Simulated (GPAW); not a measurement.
# TaN (Fm-3m): the N K absorption edge, part 2 of 3

How does the N K edge of TaN (Fm-3m) move when the bonds are compressed or stretched?

GPAW 26.7.0; X-ray absorption from dipole matrix elements to empty bands, plane-wave PAW PBE.

So far. Step 2 (Ground state of the crystal): The mesh shows no gap, so the system is treated as a metal and the core electron is put at the Fermi level (neutral cell).

### Step 4. Spectrum with XCH, N atom 2

The holes are 6.2 Å apart. In GPAW the data set carries the hole's charge, so charge=0 means a charged cell and charge=-1 a neutral one. The excited electron is kept in the cell, where it fills the lowest empty states and screens the hole. After the field has converged, empty bands are computed with the density fixed and the dipole matrix elements are summed.

The absorber has 6 Ta at 2.18 Å (octahedral, site symmetry m-3m).

xas.py reads:

```python
import numpy as np
from ase import Atoms
from ase.parallel import parprint, paropen
from gpaw import GPAW, PW, FermiDirac, Mixer, MixerDif, setup_paths
from gpaw.test import gen
setup_paths.insert(0, '.')
gen('N', name='fch1s', xcname='PBE', corehole=(1, 0, 1), write_xml=True)
from gpaw.mpi import world
world.barrier()

atoms = Atoms('Ta8N8',
    cell=[[0, 4.358, 4.358],
     [4.358, 0, 4.358],
     [4.358, 4.358, 0]],
    scaled_positions=[[0.25, 0.25, 0.25],
     [0.25, 0.25, 0.75],
     [0.25, 0.75, 0.25],
     [0.75, 0.25, 0.25],
     [0.25, 0.75, 0.75],
     [0.75, 0.25, 0.75],
     [0.75, 0.75, 0.25],
     [0.75, 0.75, 0.75],
     [0, 0, 0],
     [0, 0, 0.5],
     [0, 0.5, 0],
     [0.5, 0, 0],
     [0, 0.5, 0.5],
     [0.5, 0, 0.5],
     [0.5, 0.5, 0],
     [0.5, 0.5, 0.5]],
    pbc=True)
atoms.calc = calc = GPAW(legacy_gpaw=True, mode=PW(500, force_complex_dtype=True), xc='PBE', setups={8: 'fch1s'},
    kpts={'size': (5, 5, 5), 'gamma': True}, occupations=FermiDirac(0.1),
    charge=-1, mixer=Mixer(0.1, 5, 50), maxiter=150,
    convergence={'density': 0.0001, 'eigenstates': 1e-6}, txt='scf.txt')
energy = atoms.get_potential_energy() + calc.get_reference_energy()
ef = calc.get_fermi_level()
out = dict(energy=energy, fermi=ef, forces=atoms.get_forces().tolist())
parprint(f'all-electron energy {energy:.4f} eV, Fermi level {ef:.4f} eV')
ev = np.array([[calc.get_eigenvalues(k, s) for k in range(len(calc.get_ibz_k_points()))] for s in range(calc.get_number_of_spins())])
out['homo'], out['lumo'], out['counts'] = ev[ev < ef].max(), ev[ev > ef].min(), sorted(set((ev < ef).sum((0, 2)).tolist()))
out['filled'] = (ev[:, 0] < ef).sum(1).tolist()

from ase.units import Ha
from gpaw.xas import dipole_matrix_elements
nb = int(calc.get_number_of_electrons() / 2) + 141
top, nb = nb, nb + 8 + nb // 12
nscf = calc.fixed_density(kpts={'size': (7, 7, 7), 'gamma': True}, nbands=nb,
    convergence={'bands': top, 'eigenstates': 5e-3}, maxiter=60, txt='nscf.txt')
cell = atoms.cell.array
ops = [cell.T @ U.T @ np.linalg.inv(cell.T) for U in nscf.wfs.kd.symmetry.op_scc]
E = np.arange(-6, 34, 0.1)
fwhm = np.interp(E, [4, 25], [0.9, 3.5])
Y, X, zero, highest = 0, 0, 1e9, 1e9
for spin in range(nscf.get_number_of_spins()):
    wfs = nscf.wfs
    mine = wfs.bd.get_slice()  # this rank's bands
    A = dipole_matrix_elements(wfs.setups[8])
    eps = np.zeros((wfs.kd.nibzkpts, nb))
    d = np.zeros((3, A.shape[1], wfs.kd.nibzkpts, nb), complex)
    for kpt in wfs.kpt_u:
        if kpt.s == spin and 8 in kpt.P_ani:
            eps[kpt.k, mine] = kpt.eps_n * Ha
            d[:, :, kpt.k, mine] = (kpt.weight * wfs.nspins / 2) ** 0.5 * np.inner(A, kpt.P_ani[8])
    world.sum(eps)
    world.sum(d)
    T = np.einsum('amkn,bmkn->abkn', d, d.conj()).real
    T = sum(np.einsum('ai,ijkn,bj->abkn', R, T, R) for R in ops) / len(ops)
    empty = eps > ef
    zero, highest = min(zero, eps[empty].min()), min(highest, eps[:, top - 1].min())
    lines = [(eps, T, empty)] if spin == 0 else lines + [(eps, T, empty)]
for eps, T, empty in lines:
    f = np.einsum('aakn->akn', T).reshape(3, -1)
    x = eps.ravel() - zero
    w = np.interp(x, E, fwhm) / 2.35482
    g = np.exp(-0.5 * ((E[:, None] - x) / w) ** 2) / (w * (2 * np.pi) ** 0.5)
    Y = Y + (f * empty.ravel()) @ g.T
    X = X + (f * ~empty.ravel()) @ g.T
out.update(E=E.round(2).tolist(), xas=Y.tolist(), xes=X.tolist(), zero=zero, valid=highest - zero, nk=len(eps), nb=nb)
for i in range(0, len(E), 10):
    parprint(f'{E[i]:7.2f}', *(f'{v:10.3e}' for v in Y[:, i]))
import json
with paropen('out.json', 'w') as f:
    json.dump(out, f)
```

Run with:

```console
OMP_NUM_THREADS=1 mpirun -n 4 gpaw python xas.py
```

Numbers of over 12 decimals in the logs are rounded to 6 here.

What it wrote:

```text
Input parameters:
  charge: -1
  convergence: {density: 0.0001,
                eigenstates: 1e-06}
  kpts: {gamma: True,
         size: (5, 5, 5)}
  maxiter: 150
  mixer: {backend: pulay,
          beta: 0.1,
          method: separate,
          nmaxold: 5,
          weight: 50}
  mode: {ecut: 500.0,
         force_complex_dtype: True,
         name: pw}
  occupations: {fixmagmom: False,
                name: fermi-dirac,
                width: 0.1}
  setups: {8: fch1s}
  xc: PBE

Initialize ...

[... PAW data sets ...]

Reference energy: -3404813.044623  # eV

Spin-paired calculation

[... convergence settings ...]
Symmetries present (total): 48
  [... symmetry matrices ...]

125 k-points: 5 x 5 x 5 Monkhorst-Pack grid
10 k-points in the irreducible part of the Brillouin zone
       k-points in crystal coordinates                weights
   0:     0.00000000    0.00000000    0.00000000          1/125
   1:     0.20000000    0.20000000    0.00000000          6/125
   2:     0.20000000    0.20000000    0.20000000          8/125
   3:     0.40000000    0.20000000   -0.20000000         24/125
   4:     0.40000000    0.20000000    0.20000000         12/125
   5:     0.40000000    0.40000000   -0.40000000         24/125
   6:     0.40000000    0.40000000   -0.20000000         12/125
   7:     0.40000000    0.40000000    0.00000000          6/125
   8:     0.40000000    0.40000000    0.20000000         24/125
   9:     0.40000000    0.40000000    0.40000000          8/125

Wave functions: Plane wave expansion
  Cutoff energy: 500.000 eV
  Number of coefficients (min, max): 4193, 4279
  Pulay-stress correction: 0.000000 eV/Ang^3 (de/decut=0.000000)
  Using FFTW library
  Wavefunction extrapolation:
    Improved wavefunction reuse through dual PAW basis

Occupation numbers: Fermi-Dirac:
  width: 0.1000  # eV

Eigensolver
   Davidson(niter=2)

Densities:
  Coarse grid: 32*32*32 grid
  Fine grid: 64*64*64 grid
  Total Charge: 0.000000

Density mixing:
  Method: separate
  Backend: pulay
  Linear mixing parameter: 0.1
  old densities: 5
  Width of damping distribution: 1.1
  Damping of long wavelength oscillations: 50

[... Hamiltonian set-up ...]
Number of atoms: 16
Number of atomic orbitals: 136
Number of bands in calculation: 91
Number of valence electrons: 145
Bands to converge: occupied

... initialized

Initializing position-dependent things.

Density initialized from atomic densities
Creating initial wave functions:
  91 bands from LCAO basis set

                           Ta
                    Ta
                      Ta

               Ta   N     Ta
              N    Ta
               N    Ta
        N     Ta   N

            N
              N
       N

Atomic positions and initial magnetic moments

Positions:
   0 Ta     2.179000    2.179000    2.179000    ( 0.0000,  0.0000,  0.0000)
   1 Ta     4.358000    4.358000    2.179000    ( 0.0000,  0.0000,  0.0000)
   2 Ta     4.358000    2.179000    4.358000    ( 0.0000,  0.0000,  0.0000)
   3 Ta     2.179000    4.358000    4.358000    ( 0.0000,  0.0000,  0.0000)
   4 Ta     6.537000    4.358000    4.358000    ( 0.0000,  0.0000,  0.0000)
   5 Ta     4.358000    6.537000    4.358000    ( 0.0000,  0.0000,  0.0000)
   6 Ta     4.358000    4.358000    6.537000    ( 0.0000,  0.0000,  0.0000)
[...]
13 N      2.179000    4.358000    2.179000    ( 0.0000,  0.0000,  0.0000)
  14 N      2.179000    2.179000    4.358000    ( 0.0000,  0.0000,  0.0000)
  15 N      4.358000    4.358000    4.358000    ( 0.0000,  0.0000,  0.0000)

Unit cell:
           periodic     x           y           z      points  spacing
  1. axis:    yes    0.000000    4.358000    4.358000    32     0.1573
  2. axis:    yes    4.358000    0.000000    4.358000    32     0.1573
  3. axis:    yes    4.358000    4.358000    0.000000    32     0.1573

  Lengths:   6.163143   6.163143   6.163143
  Angles:   60.000000  60.000000  60.000000

Effective grid spacing dv^(1/3) = 0.1716

iter:   1  -187.719684
iter:   2  -177.063134   -0.53  -1.02
iter:   3  -168.306175   -0.10  -1.14
iter:   4  -168.406437   -0.88  -1.46
iter:   5  -168.498582   -1.55  -1.56
iter:   6  -168.609626   -1.32  -1.66
iter:   7  -168.519929   -2.25  -2.34
iter:   8  -168.518005   -3.02  -2.40
iter:   9  -168.503810c  -2.65  -2.49
iter:  10  -168.502586c  -3.78  -2.91
iter:  11  -168.501963c  -3.62  -2.97
iter:  12  -168.501274c  -4.46  -3.25
iter:  13  -168.501240c  -4.39  -3.46
iter:  14  -168.501279c  -4.87  -3.48
iter:  15  -168.501178c  -4.93  -3.74
iter:  16  -168.501223c  -5.07  -3.69
iter:  17  -168.501231c  -5.74  -4.69c
iter:  18  -168.501220c  -6.44c -4.56c

Converged after 18 iterations.

Dipole moment: (-0.000000, -0.000000, -0.000000) |e|*Ang

Energy contributions relative to reference atoms: (reference = -3404813.044623)

Kinetic:       +178.775522
Potential:     -171.066785
External:        +0.000000
XC:            -174.351503
Entropy (-ST):   -0.189876
Local:           -1.763516
SIC:             +0.000000
--------------------------
Free energy:   -168.596158
Extrapolated:  -168.501220

Showing only first 2 kpts
 Kpt  Band  Eigenvalues  Occupancy
  0    70     16.14879    1.21977
  0    71     16.14879    1.21977
  0    72     17.33862    0.00002
  0    73     17.70928    0.00000

  1    70     16.31892    0.44385
  1    71     16.51248    0.07908
  1    72     17.00312    0.00061
[...]
Fermi level: 16.19347

No gap
No difference between direct/indirect transitions

Forces in eV/Ang:
  0 Ta    0.00000    0.00000   -0.00000
  1 Ta    0.00000   -0.00000    0.97047
  2 Ta    0.00000    0.97047   -0.00000
  3 Ta    0.97047   -0.00000   -0.00000
  4 Ta   -0.97047   -0.00000   -0.00000
  5 Ta    0.00000   -0.97047    0.00000
  6 Ta    0.00000   -0.00000   -0.97047
[...]
13 N     0.00000    0.00000    0.00000
 14 N    -0.00000    0.00000    0.00000
 15 N     0.00000   -0.00000   -0.00000
Scalar-relativistic atomic PBE calculation for N (Nitrogen, Z=7)
Core hole in 1s state (1s occupation: 1.0)
300 radial gridpoints.
|------------------------------------------------|
|------------------------------------------------|
[... the atom generator's iteration count ...]

Energy contributions:
-------------------------
Kinetic:      +38.893141
XC:            -4.740592
Potential:    -73.160590
-------------------------
Total:        -39.008042

state      eigenvalue         ekin         rmax
-----------------------------------------------
1s^1.0 :   -16.784323    23.680985        0.144
2s^2.0 :    -1.344151     3.188451        0.910
2p^3.0 :    -0.921356     2.945085        0.787
-----------------------------------------------
(units: Bohr and Hartree)

Generating PAW setup
Kinetic energy of the core from tauc = 23.696066
Cutoffs:
rc(s)=1.140
rc(p)=1.000
rc(d)=1.090
rc(vbar)=1.120
rc(comp)=1.090
rc(nct)=1.140

Kinetic energy of the core states: 23.680985
Charge: 1.0
Core electrons: 1.0
Valence electrons: 5.0
Pseudo-core charge: 0.003697
Shape function alpha=8.417
Pseudo-electron charge 4.916039
state    eigenvalue         norm
--------------------------------
2s(2) :    -1.344151     1.101188
*s    :    -0.344151
2p(3) :    -0.921356     0.903322
*p    :     0.078644
*d    :     0.000000
--------------------------------

Diagonalizing with gridspacing h=0.050

state   all-electron     PAW
-------------------------------
2s:      -1.344151    -1.345632
2p:      -0.921356    -0.925433
*d:                   -0.065555
*f:                   -0.013847
-------------------------------
all-electron energy -3404981.5458 eV, Fermi level 16.1935 eV
[...]
31.00  7.196e-05  7.196e-05  7.196e-05
  32.00  4.505e-05  4.505e-05  4.505e-05
  33.00  3.723e-05  3.723e-05  3.723e-05
```

Wall time 2.2 min (4 MPI ranks of Arm Neoverse V2, shared host); peak memory 0.49 GiB.

The N K spectrum, N atom 2, excited-electron core hole (neutral cell) (energy from the lowest empty level; intensity scaled to a mean of 1 over the first 20 eV):

```csv
E (eV),intensity
-2.0,0.00
-1.5,0.00
-1.0,0.01
-0.5,0.11
0.0,0.60
0.5,1.39
1.0,2.13
1.5,2.42
2.0,1.86
2.5,1.22
3.0,1.13
3.5,1.17
4.0,1.30
4.5,1.33
5.0,1.40
5.5,1.72
6.0,2.08
6.5,2.20
7.0,1.88
7.5,1.62
8.0,1.51
8.5,1.23
9.0,1.02
9.5,1.11
10.0,1.21
10.5,1.10
11.0,0.84
11.5,0.60
12.0,0.47
12.5,0.43
13.0,0.44
13.5,0.46
14.0,0.47
14.5,0.51
15.0,0.54
15.5,0.54
16.0,0.47
16.5,0.36
17.0,0.24
17.5,0.16
18.0,0.14
18.5,0.16
19.0,0.22
19.5,0.30
20.0,0.36
20.5,0.41
21.0,0.43
21.5,0.45
22.0,0.48
22.5,0.53
23.0,0.61
23.5,0.69
24.0,0.78
24.5,0.85
25.0,0.92
25.5,1.00
26.0,1.11
26.5,1.24
27.0,1.38
27.5,1.49
28.0,1.54
28.5,1.50
29.0,1.39
29.5,1.22
30.0,1.01
30.5,0.80
31.0,0.62
31.5,0.48
32.0,0.39
```

Main maxima below 24 eV (height): 1.4 eV (2.43), 6.4 eV (2.22), 10.0 eV (1.21) and 15.2 eV (0.55). A K edge sees empty p states; the first features are N p mixed into the empty d states of the Ta neighbours, and the broad ones above probably into the cations' higher empty bands.

The total-energy difference is 406.66 eV. One term is added: -7.82 eV, since the hole is spin-paired here and a spin-polarised one costs that much less in the free atom (computed apart). The photon energy is then 398.84 eV. The functional leaves an error of a few eV in such absolute values.

### Step 5. Reference energy of the supercell

The cell changes for the next run, so it gets a reference energy of its own.

The cell differs from the one that the last finished run ended in (a 6.163 → 6.037 Å, b 6.163 → 6.037 Å, c 6.163 → 6.037 Å).

scf.py reads:

```python
import numpy as np
from ase import Atoms
from ase.parallel import parprint, paropen
from gpaw import GPAW, PW, FermiDirac, Mixer, MixerDif, setup_paths
from gpaw.test import gen
setup_paths.insert(0, '.')
gen('N', name='nch1s', xcname='PBE', corehole=(1, 0, 0), write_xml=True)
from gpaw.mpi import world
world.barrier()

atoms = Atoms('Ta8N8',
    cell=[[0, 4.26903626, 4.26903626],
     [4.26903626, 0, 4.26903626],
     [4.26903626, 4.26903626, 0]],
    scaled_positions=[[0.25, 0.25, 0.25],
     [0.25, 0.25, 0.75],
     [0.25, 0.75, 0.25],
     [0.75, 0.25, 0.25],
     [0.25, 0.75, 0.75],
     [0.75, 0.25, 0.75],
     [0.75, 0.75, 0.25],
     [0.75, 0.75, 0.75],
     [0, 0, 0],
     [0, 0, 0.5],
     [0, 0.5, 0],
     [0.5, 0, 0],
     [0, 0.5, 0.5],
     [0.5, 0, 0.5],
     [0.5, 0.5, 0],
     [0.5, 0.5, 0.5]],
    pbc=True)
atoms.calc = calc = GPAW(legacy_gpaw=True, mode=PW(500, force_complex_dtype=True), xc='PBE', setups={8: 'nch1s'},
    kpts={'size': (5, 5, 5), 'gamma': True}, occupations=FermiDirac(0.1),
    charge=0, mixer=Mixer(0.1, 5, 50), maxiter=150,
    convergence={'density': 0.0001, 'eigenstates': 1e-6}, txt='scf.txt')
energy = atoms.get_potential_energy() + calc.get_reference_energy()
ef = calc.get_fermi_level()
out = dict(energy=energy, fermi=ef, forces=atoms.get_forces().tolist())
parprint(f'all-electron energy {energy:.4f} eV, Fermi level {ef:.4f} eV')
ev = np.array([[calc.get_eigenvalues(k, s) for k in range(len(calc.get_ibz_k_points()))] for s in range(calc.get_number_of_spins())])
out['homo'], out['lumo'], out['counts'] = ev[ev < ef].max(), ev[ev > ef].min(), sorted(set((ev < ef).sum((0, 2)).tolist()))
out['filled'] = (ev[:, 0] < ef).sum(1).tolist()
import json
with paropen('out.json', 'w') as f:
    json.dump(out, f)
```

Run with:

```console
OMP_NUM_THREADS=1 mpirun -n 4 gpaw python scf.py
```

What it wrote:

```text
Input parameters:
  convergence: {density: 0.0001,
                eigenstates: 1e-06}
  kpts: {gamma: True,
         size: (5, 5, 5)}
  maxiter: 150
  mixer: {backend: pulay,
          beta: 0.1,
          method: separate,
          nmaxold: 5,
          weight: 50}
  mode: {ecut: 500.0,
         force_complex_dtype: True,
         name: pw}
  occupations: {fixmagmom: False,
                name: fermi-dirac,
[...]
2s(2) :    -0.682897     1.073459
*s    :     0.317103
2p(3) :    -0.260504     0.953429
*p    :     0.739496
*d    :     0.000000
--------------------------------

Diagonalizing with gridspacing h=0.050

state   all-electron     PAW
-------------------------------
2s:      -0.682897    -0.683965
2p:      -0.260504    -0.262602
*d:                    0.047814
*f:                    0.075943
-------------------------------
all-electron energy -3405386.4229 eV, Fermi level 17.1926 eV
[key lines of the parts left out:]
Converged after 21 iterations.
Dipole moment: (-0.000000, -0.000000, -0.000000) |e|*Ang
Free energy:   -153.203358
Fermi level: 17.19259
```

It took 42 s on 4 MPI ranks; peak memory 0.27 GiB.

Reference energy: -3405386.423 eV with the cores included.

### Step 6. Spectrum with XCH, N atom 2

Shorter bonds are expected to push antibonding states and scattering resonances up, and longer ones down; the cell is scaled to test that.

Changed against the first core-hole run: volume scale from 1 to 0.94.

Edit xas.py of step 4 so:

```diff
@@ -11,5 +11,5 @@
 atoms = Atoms('Ta8N8',
-    cell=[[0, 4.358, 4.358],
-     [4.358, 0, 4.358],
-     [4.358, 4.358, 0]],
+    cell=[[0, 4.26903626, 4.26903626],
+     [4.26903626, 0, 4.26903626],
+     [4.26903626, 4.26903626, 0]],
     scaled_positions=[[0.25, 0.25, 0.25],
@@ -45,3 +45,3 @@
 from gpaw.xas import dipole_matrix_elements
-nb = int(calc.get_number_of_electrons() / 2) + 141
+nb = int(calc.get_number_of_electrons() / 2) + 135
 top, nb = nb, nb + 8 + nb // 12
```

Run with:

```console
OMP_NUM_THREADS=1 mpirun -n 4 gpaw python xas.py
```

What it wrote:

```text
Input parameters:
  charge: -1
  convergence: {density: 0.0001,
                eigenstates: 1e-06}
  kpts: {gamma: True,
         size: (5, 5, 5)}
  maxiter: 150
  mixer: {backend: pulay,
          beta: 0.1,
          method: separate,
          nmaxold: 5,
          weight: 50}
  mode: {ecut: 500.0,
         force_complex_dtype: True,
         name: pw}
  occupations: {fixmagmom: False,
[...]
*p    :     0.078644
*d    :     0.000000
--------------------------------

Diagonalizing with gridspacing h=0.050

state   all-electron     PAW
-------------------------------
2s:      -1.344151    -1.345632
2p:      -0.921356    -0.925433
*d:                   -0.065555
*f:                   -0.013847
-------------------------------
all-electron energy -3404979.7160 eV, Fermi level 17.3252 eV
[...]
32.00  8.216e-05  8.216e-05  8.216e-05
  33.00  5.190e-05  5.190e-05  5.190e-05
[key lines of the parts left out:]
Converged after 16 iterations.
Dipole moment: (-0.000000, -0.000000, 0.000000) |e|*Ang
Free energy:   -166.756361
Fermi level: 17.32522
```

Run time: 2 min. Hardware: 4 MPI ranks; peak memory 0.47 GiB; 8 min of CPU time.

```csv
E (eV),first run,this run
-2.0,0.00,0.00
-1.0,0.01,0.01
0.0,0.60,0.57
1.0,2.13,1.89
2.0,1.86,2.03
3.0,1.13,1.00
4.0,1.30,1.09
5.0,1.40,1.28
6.0,2.08,1.66
7.0,1.88,2.11
8.0,1.51,1.67
9.0,1.02,1.27
10.0,1.21,0.97
11.0,0.84,1.13
12.0,0.47,0.74
13.0,0.44,0.46
14.0,0.47,0.43
15.0,0.54,0.45
16.0,0.47,0.50
17.0,0.24,0.41
18.0,0.14,0.20
19.0,0.22,0.14
20.0,0.36,0.23
21.0,0.43,0.36
22.0,0.48,0.43
23.0,0.61,0.49
24.0,0.78,0.61
25.0,0.92,0.76
26.0,1.11,0.88
27.0,1.38,1.07
28.0,1.54,1.33
29.0,1.39,1.51
30.0,1.01,1.42
31.0,0.62,1.09
32.0,0.39,0.71
```

The scaled spectrum changes by 16 % r.m.s. The highest intensity below 16 eV goes from 1.4 eV (2.43) to 1.6 eV (2.33).

The photon energy of the zero moves by +0.05 eV.

### Step 7. Supercell without a hole, the energy reference

The cell changes for the next run, so it gets a reference energy of its own.

The cell differs from the one that the last finished run ended in (a 6.037 → 6.101 Å, b 6.037 → 6.101 Å, c 6.037 → 6.101 Å).

Edit scf.py of step 5 so:

```diff
@@ -11,5 +11,5 @@
 atoms = Atoms('Ta8N8',
-    cell=[[0, 4.26903626, 4.26903626],
-     [4.26903626, 0, 4.26903626],
-     [4.26903626, 4.26903626, 0]],
+    cell=[[0, 4.31397679, 4.31397679],
+     [4.31397679, 0, 4.31397679],
+     [4.31397679, 4.31397679, 0]],
     scaled_positions=[[0.25, 0.25, 0.25],
```

Run with:

```console
OMP_NUM_THREADS=1 mpirun -n 4 gpaw python scf.py
```

What it wrote:

```text
Input parameters:
  convergence: {density: 0.0001,
                eigenstates: 1e-06}
  kpts: {gamma: True,
         size: (5, 5, 5)}
  maxiter: 150
  mixer: {backend: pulay,
          beta: 0.1,
          method: separate,
          nmaxold: 5,
          weight: 50}
  mode: {ecut: 500.0,
         force_complex_dtype: True,
         name: pw}
  occupations: {fixmagmom: False,
                name: fermi-dirac,
[...]
2s(2) :    -0.682897     1.073459
*s    :     0.317103
2p(3) :    -0.260504     0.953429
*p    :     0.739496
*d    :     0.000000
--------------------------------

Diagonalizing with gridspacing h=0.050

state   all-electron     PAW
-------------------------------
2s:      -0.682897    -0.683965
2p:      -0.260504    -0.262602
*d:                    0.047814
*f:                    0.075943
-------------------------------
all-electron energy -3405387.5530 eV, Fermi level 16.6222 eV
[key lines of the parts left out:]
Converged after 23 iterations.
Dipole moment: (-0.000000, -0.000000, -0.000000) |e|*Ang
Free energy:   -154.336796
Fermi level: 16.62221
```

Elapsed: 44 s, on 4 MPI ranks; peak memory 0.27 GiB.

Reference energy: -3405387.553 eV with the cores included.

(Part 2 of 3 ends here.)

[Banner, clock and machine lines of the logs are left out without a mark of their own.]

[Logs are printed without paths, hosts, clocks, repeated set-up lines and the standing remarks that a program may print on its own settings, such as how far it seeks lower states.]

[Hosts, paths, dates, database ids (printed as entryN), source tags and the programs' standing remarks are cut or masked in the printed files.]

[Lists of maxima count a maximum above −3 eV only where it reaches 4 % of the highest in the window and stands out from its surroundings by 2 % of it (1.5 % where it reaches 55 %); shoulders and weaker maxima are passed over, and of the rest the first, up to two pre-edge ones and the few strongest are named.]
